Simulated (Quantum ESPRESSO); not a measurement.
# Band extrema and thermoelectric coefficients of GaAs, part 2 of 7

Wanted: the gap, valleys, effective masses and constant-relaxation-time transport of GaAs.

Quantum ESPRESSO 7.5; DFT PBEsol, scalar-relativistic, plane waves, GBRV ultrasoft pseudopotentials.

So far, gap on the ground-state mesh (eV): step 2 (a first look on a coarse mesh) 0.450.

**3. Relaxing the structure**

Band edges move by tens of meV for each per cent of volume, so cell and ions are relaxed before anything is read from the bands.

Contents of relax.in:

```
&control
   calculation = 'vc-relax'
   prefix = 'x'
   outdir = './tmp'
   pseudo_dir = './pseudo'
   tprnfor = .true.
   tstress = .true.
   forc_conv_thr = 2.0d-05
   etot_conv_thr = 1.0d-07
   nstep = 40
/
&system
   ibrav = 0
   nat = 2
   ntyp = 2
   ecutwfc = 45.0
   ecutrho = 270.0
   occupations = 'fixed'
   nbnd = 14
/
&electrons
   conv_thr = 1.0d-11
   mixing_beta = 0.7
   electron_maxstep = 100
/
&ions
/
&cell
   press_conv_thr = 0.1
/
ATOMIC_SPECIES
 As     74.9216  As.upf
 Ga     69.7230  Ga.upf
CELL_PARAMETERS angstrom
     0.000000000    2.826500000    2.826500000
     2.826500000    0.000000000    2.826500000
     2.826500000    2.826500000    0.000000000
ATOMIC_POSITIONS crystal
 As     0.000000000   0.000000000   0.000000000
 Ga     0.250000000   0.250000000   0.250000000
K_POINTS automatic
 10 10 10 0 0 0
```

On the command line:

```
$ OMP_NUM_THREADS=1 mpirun -n 4 pw.x -nk 4 -in relax.in > relax.out
```

The log of the run:

```text
[banner, memory and clock lines left out]
Program PWSCF v.7.5

     Message from routine setup:
     using ibrav=0 with symmetry is DISCOURAGED, use correct ibrav instead

     G-vector sticks info

     bravais-lattice index     =            0
     lattice parameter (alat)  =       7.5538  a.u.
     unit-cell volume          =     304.7709 (a.u.)^3
     number of atoms/cell      =            2
     number of atomic types    =            2
     number of electrons       =        24.00
     number of Kohn-Sham states=           14
     kinetic-energy cutoff     =      45.0000  Ry
     charge density cutoff     =     270.0000  Ry
     scf convergence threshold =      1.0E-11
     mixing beta               =       0.7000
     number of iterations used =            8  plain     mixing
     energy convergence thresh.=      1.0E-07
     force convergence thresh. =      2.0E-05
     press convergence thresh. =      1.0E-01
     Exchange-correlation= SLA  PW   PSX  PSC
                           (   1   4  10   8   0   0   0)
     nstep                     =           40

     celldm(1)=   7.553754  celldm(2)=   0.000000  celldm(3)=   0.000000
     celldm(4)=   0.000000  celldm(5)=   0.000000  celldm(6)=   0.000000

     crystal axes: (cart. coord. in units of alat)
               a(1) = (   0.000000   0.707107   0.707107 )
               a(2) = (   0.707107   0.000000   0.707107 )
               a(3) = (   0.707107   0.707107   0.000000 )

     reciprocal axes: (cart. coord. in units 2 pi/alat)
               b(1) = ( -0.707107  0.707107  0.707107 )
               b(2) = (  0.707107 -0.707107  0.707107 )
               b(3) = (  0.707107  0.707107 -0.707107 )

     PseudoPot. # 1 for As read from file:
     ./pseudo/As.upf
     Pseudo is Ultrasoft + core correction, Zval =  5.0
     Using radial grid of  875 points,  6 beta functions with:
                l(1) =   0
                l(2) =   0
                l(3) =   1
                l(4) =   1
                l(5) =   2
                l(6) =   2
     Q(r) pseudized with  8 coefficients,  rinner =    1.300   1.300   1.300
                                                       1.300   1.300

     PseudoPot. # 2 for Ga read from file:
     ./pseudo/Ga.upf
     Pseudo is Ultrasoft + core correction, Zval = 19.0
     Using radial grid of  871 points,  6 beta functions with:
                l(1) =   0
                l(2) =   0
                l(3) =   1
                l(4) =   1
                l(5) =   2
                l(6) =   2
     Q(r) pseudized with  8 coefficients,  rinner =    1.250   1.250   1.250
                                                       1.250   1.250

     atomic species   valence    mass     pseudopotential
     As                5.00    74.92160     As( 1.00)
     Ga               19.00    69.72300     Ga( 1.00)

     24 Sym. Ops. (no inversion) found

   Cartesian axes

     site n.     atom                  positions (alat units)
         1        As     tau(   1) = (   0.0000000   0.0000000   0.0000000  )
         2        Ga     tau(   2) = (   0.3535534   0.3535534   0.3535534  )

     number of k points=    47
                       cart. coord. in units 2pi/alat
        k(    1) = (   0.0000000   0.0000000   0.0000000), wk =   0.0020000
        k(    2) = (   0.0707107   0.0707107  -0.0707107), wk =   0.0160000
        k(    3) = (   0.1414214   0.1414214  -0.1414214), wk =   0.0160000
        k(    4) = (   0.2121320   0.2121320  -0.2121320), wk =   0.0160000
        k(    5) = (   0.2828427   0.2828427  -0.2828427), wk =   0.0160000
        k(    6) = (  -0.3535534  -0.3535534   0.3535534), wk =   0.0080000
        k(    7) = (   0.1414214  -0.0000000   0.0000000), wk =   0.0120000
        k(    8) = (   0.2121320   0.0707107  -0.0707107), wk =   0.0480000
        k(    9) = (   0.2828427   0.1414214  -0.1414214), wk =   0.0480000
        k(   10) = (   0.3535534   0.2121320  -0.2121320), wk =   0.0480000
        k(   11) = (  -0.2828427  -0.4242641   0.4242641), wk =   0.0480000
        k(   12) = (  -0.2121320  -0.3535534   0.3535534), wk =   0.0480000
        k(   13) = (  -0.1414214  -0.2828427   0.2828427), wk =   0.0480000
        k(   14) = (  -0.0707107  -0.2121320   0.2121320), wk =   0.0480000
        k(   15) = (   0.0000000  -0.1414214   0.1414214), wk =   0.0240000
        k(   16) = (   0.2828427  -0.0000000   0.0000000), wk =   0.0120000
[...]
Dense  grid:    22995 G-vectors     FFT dimensions: (  40,  40,  40)

     Smooth grid:    12387 G-vectors     FFT dimensions: (  36,  36,  36)

     Initial potential from superposition of free atoms

     starting charge      22.9998, renormalised to      24.0000
     Starting wfcs are   16 randomized atomic wfcs

     per-process dynamical memory:    39.4 Mb

     Self-consistent Calculation

     iteration #  1     ecut=    45.00 Ry     beta= 0.70
     Davidson diagonalization with overlap
     ethr =  1.00E-02,  avg # of iterations =  3.2

     total energy              =    -450.67441351 Ry
     estimated scf accuracy    <       6.64518027 Ry

     iteration #  2     ecut=    45.00 Ry     beta= 0.70
     Davidson diagonalization with overlap
     ethr =  1.00E-02,  avg # of iterations =  3.0

     total energy              =    -454.29764090 Ry
     estimated scf accuracy    <       6.51534090 Ry

     iteration #  3     ecut=    45.00 Ry     beta= 0.70
     Davidson diagonalization with overlap
     ethr =  1.00E-02,  avg # of iterations =  2.1

     total energy              =    -455.02837928 Ry
     estimated scf accuracy    <       0.41403794 Ry

     iteration #  4     ecut=    45.00 Ry     beta= 0.70
     Davidson diagonalization with overlap
     ethr =  1.73E-03,  avg # of iterations =  2.1

     total energy              =    -455.00085333 Ry
     estimated scf accuracy    <       0.10533406 Ry

     iteration #  5     ecut=    45.00 Ry     beta= 0.70
     Davidson diagonalization with overlap
     ethr =  4.39E-04,  avg # of iterations =  2.0

     total energy              =    -455.02031408 Ry
     estimated scf accuracy    <       0.00179890 Ry

     iteration #  6     ecut=    45.00 Ry     beta= 0.70
     Davidson diagonalization with overlap
     ethr =  7.50E-06,  avg # of iterations =  5.5

     total energy              =    -455.02129774 Ry
     estimated scf accuracy    <       0.00012670 Ry

     iteration #  7     ecut=    45.00 Ry     beta= 0.70
     Davidson diagonalization with overlap
     ethr =  5.28E-07,  avg # of iterations =  3.7

     total energy              =    -455.02132330 Ry
     estimated scf accuracy    <       0.00007470 Ry

[...]
24 Sym. Ops. (no inversion) found

   Cartesian axes

     site n.     atom                  positions (alat units)
         1        As     tau(   1) = (   0.0000000  -0.0000000  -0.0000000  )
         2        Ga     tau(   2) = (   0.3537393   0.3537393   0.3537393  )

     number of k points=    47
                       cart. coord. in units 2pi/alat
[...]
k(   40) = (   0.0000000  -0.2826940   0.4240411), wk =   0.0480000
        k(   41) = (  -0.1413470  -0.5653881   0.7067351), wk =   0.0480000
        k(   42) = (  -0.0706735  -0.4947146   0.6360616), wk =   0.0960000
        k(   43) = (   0.0000000  -0.4240411   0.5653881), wk =   0.0480000
        k(   44) = (  -0.7067351   0.1413470   0.0000000), wk =   0.0240000
        k(   45) = (  -0.1413470  -0.4240411   0.7067351), wk =   0.0480000
        k(   46) = (  -0.0706735  -0.3533676   0.6360616), wk =   0.0480000
        k(   47) = (  -0.7067351   0.2826940   0.0000000), wk =   0.0240000

     Dense  grid:    22995 G-vectors     FFT dimensions: (  40,  40,  40)

     Smooth grid:    12387 G-vectors     FFT dimensions: (  36,  36,  36)

     Initial potential from superposition of free atoms

     starting charge      22.9998, renormalised to      24.0000
     Starting wfcs are   16 randomized atomic wfcs

     per-process dynamical memory:    46.1 Mb

     Self-consistent Calculation

[...]
c_bands:  1 eigenvalues not converged
[...]
total energy              =    -455.02135316 Ry
[...]
iteration # 12     ecut=    45.00 Ry     beta= 0.70
     Davidson diagonalization with overlap
     ethr =  8.28E-10,  avg # of iterations =  2.0

     total energy              =    -455.02135322 Ry
     estimated scf accuracy    <       0.00000010 Ry

     iteration # 13     ecut=    45.00 Ry     beta= 0.70
     Davidson diagonalization with overlap
     ethr =  4.20E-10,  avg # of iterations =  2.0

     total energy              =    -455.02135324 Ry
     estimated scf accuracy    <          7.5E-10 Ry

     iteration # 14     ecut=    45.00 Ry     beta= 0.70
     Davidson diagonalization with overlap
     ethr =  3.14E-12,  avg # of iterations =  4.8

     total energy              =    -455.02135324 Ry
     estimated scf accuracy    <          2.0E-09 Ry

     iteration # 15     ecut=    45.00 Ry     beta= 0.70
     Davidson diagonalization with overlap
     ethr =  3.14E-12,  avg # of iterations =  2.0

     total energy              =    -455.02135324 Ry
     estimated scf accuracy    <          4.0E-10 Ry

     iteration # 16     ecut=    45.00 Ry     beta= 0.70
     Davidson diagonalization with overlap
     ethr =  1.65E-12,  avg # of iterations =  2.1

     total energy              =    -455.02135324 Ry
     estimated scf accuracy    <          1.7E-11 Ry

     iteration # 17     ecut=    45.00 Ry     beta= 0.70
     Davidson diagonalization with overlap
     ethr =  1.00E-13,  avg # of iterations =  2.6

     total energy              =    -455.02135324 Ry
     estimated scf accuracy    <          1.5E-12 Ry

     iteration # 18     ecut=    45.00 Ry     beta= 0.70
     Davidson diagonalization with overlap
     ethr =  1.00E-13,  avg # of iterations =  1.0

     total energy              =    -455.02135324 Ry
     estimated scf accuracy    <          5.5E-13 Ry

     iteration # 19     ecut=    45.00 Ry     beta= 0.70
     Davidson diagonalization with overlap
     ethr =  1.00E-13,  avg # of iterations =  1.0

     End of self-consistent calculation

          k = 0.0000 0.0000 0.0000 (  1471 PWs)   bands (ev):

[...]
k = 0.1413-0.0000 0.0000 (  1523 PWs)   bands (ev):

[...]
k = 0.2827 0.1413-0.1413 (  1553 PWs)   bands (ev):

[...]
k = 0.3534 0.2120-0.2120 (  1559 PWs)   bands (ev):

[...]
k = 0.0000-0.1413 0.1413 (  1538 PWs)   bands (ev):

[...]
k = 0.2827-0.0000 0.0000 (  1535 PWs)   bands (ev):

[...]
k = 0.3534 0.0707-0.0707 (  1551 PWs)   bands (ev):

[...]
k = 0.4240 0.1413-0.1413 (  1567 PWs)   bands (ev):

[...]
k = 0.0000-0.2827 0.2827 (  1554 PWs)   bands (ev):

[...]
k = 0.4240 0.0000-0.0000 (  1572 PWs)   bands (ev):

[...]
k = 0.4947 0.0707-0.0707 (  1565 PWs)   bands (ev):

[...]
k = 0.5654-0.0000 0.0000 (  1584 PWs)   bands (ev):

[...]
k = 0.0000-0.5654 0.5654 (  1558 PWs)   bands (ev):

[...]
k = 0.2827 0.1413 0.0000 (  1549 PWs)   bands (ev):

[...]
k = 0.3534 0.2120-0.0707 (  1555 PWs)   bands (ev):

[...]
k =-0.2120-0.3534 0.4947 (  1548 PWs)   bands (ev):

[...]
k = 0.4240 0.1413-0.0000 (  1561 PWs)   bands (ev):

[...]
k =-0.2120-0.4947 0.6361 (  1562 PWs)   bands (ev):

[...]
k =-0.1413-0.4240 0.5654 (  1552 PWs)   bands (ev):

[...]
k =-0.0707-0.3534 0.4947 (  1554 PWs)   bands (ev):

[...]
k = 0.0000-0.2827 0.4240 (  1556 PWs)   bands (ev):

   -86.9834 -86.9834 -86.9832  -7.6781  -7.5715  -7.5656  -7.5216  -7.5112
[...]
k =-0.1413-0.5654 0.7067 (  1558 PWs)   bands (ev):

   -86.9835 -86.9833 -86.9832  -7.6980  -7.5562  -7.5524  -7.5341  -7.5048
[...]
k =-0.0707-0.4947 0.6361 (  1566 PWs)   bands (ev):

   -86.9836 -86.9835 -86.9833  -7.6991  -7.5592  -7.5511  -7.5307  -7.5070
[...]
k = 0.0000-0.4240 0.5654 (  1564 PWs)   bands (ev):

   -86.9836 -86.9834 -86.9832  -7.6945  -7.5644  -7.5536  -7.5256  -7.5106
    -3.1680   0.5689   3.2086   4.6711   9.8461  12.5162

          k =-0.7067 0.1413 0.0000 (  1564 PWs)   bands (ev):

   -86.9836 -86.9834 -86.9833  -7.7056  -7.5516  -7.5483  -7.5359  -7.5040
    -3.0710   0.3559   4.1105   4.1756   9.2335   9.4626

          k =-0.1413-0.4240 0.7067 (  1562 PWs)   bands (ev):

   -86.9835 -86.9835 -86.9832  -7.6927  -7.5653  -7.5541  -7.5263  -7.5096
    -3.3129   0.7447   3.5197   4.4596  10.9660  11.2783

          k =-0.0707-0.3534 0.6361 (  1566 PWs)   bands (ev):

   -86.9836 -86.9835 -86.9832  -7.6946  -7.5655  -7.5522  -7.5253  -7.5110
    -3.1329   0.5568   3.3757   4.2348  11.1217  11.7185

          k =-0.7067 0.2827 0.0000 (  1572 PWs)   bands (ev):

   -86.9837 -86.9835 -86.9833  -7.6981  -7.5623  -7.5501  -7.5280  -7.5093
    -3.0376   0.4643   3.6471   3.8179  10.9711  11.1322

     highest occupied, lowest unoccupied level (ev):     7.1401    7.5820

!    total energy              =    -455.02135324 Ry
     estimated scf accuracy    <          4.4E-14 Ry

     The total energy is the sum of the following terms:
     one-electron contribution =    -407.22896540 Ry
     hartree contribution      =     211.35049698 Ry
     xc contribution           =     -79.30741865 Ry
     ewald contribution        =    -179.83546618 Ry

     convergence has been achieved in  19 iterations

     Forces acting on atoms (cartesian axes, Ry/au):

     atom    1 type  1   force =    -0.00000000   -0.00000000   -0.00000000
     atom    2 type  2   force =    -0.00000000   -0.00000000    0.00000000

     Total force =     0.000000     Total SCF correction =     0.000000

     Computing stress (Cartesian axis) and pressure

          total   stress  (Ry/bohr**3)                   (kbar)     P=        0.03
   0.00000020   0.00000000   0.00000000            0.03        0.00        0.00
   0.00000000   0.00000020  -0.00000000            0.00        0.03       -0.00
  -0.00000000  -0.00000000   0.00000020           -0.00       -0.00        0.03

     XML data file, charge density, pseudopotentials, collected wavefunctions
```

It took 41 s on 4 MPI ranks of Arm Neoverse V1, shared host; peak memory 0.08 GiB; 2.7 min of CPU time.

Little changed from the start: no atom moved by 0.005 Å and no cell edge by 0.1 %.

Numbers from this step:

```yaml
free_energy: -6190.8809 eV
energy_per_atom: -3095.4404 eV
volume_per_atom: 22.62 Å³
pressure: 0.003000 GPa
gap_on_the_ground_state_mesh: 0.4419 eV
```

[end of part 2 of 7]

[Launcher and loader lines and one remark on files are left out of these logs.]

[Logs are printed without paths, hosts, clocks, repeated set-up lines and the standing remarks that a program may print on its own settings, such as how far it seeks lower states.]

[Hosts, paths, dates, database ids (printed as entryN), source tags and the programs' standing remarks are cut or masked in the printed files.]
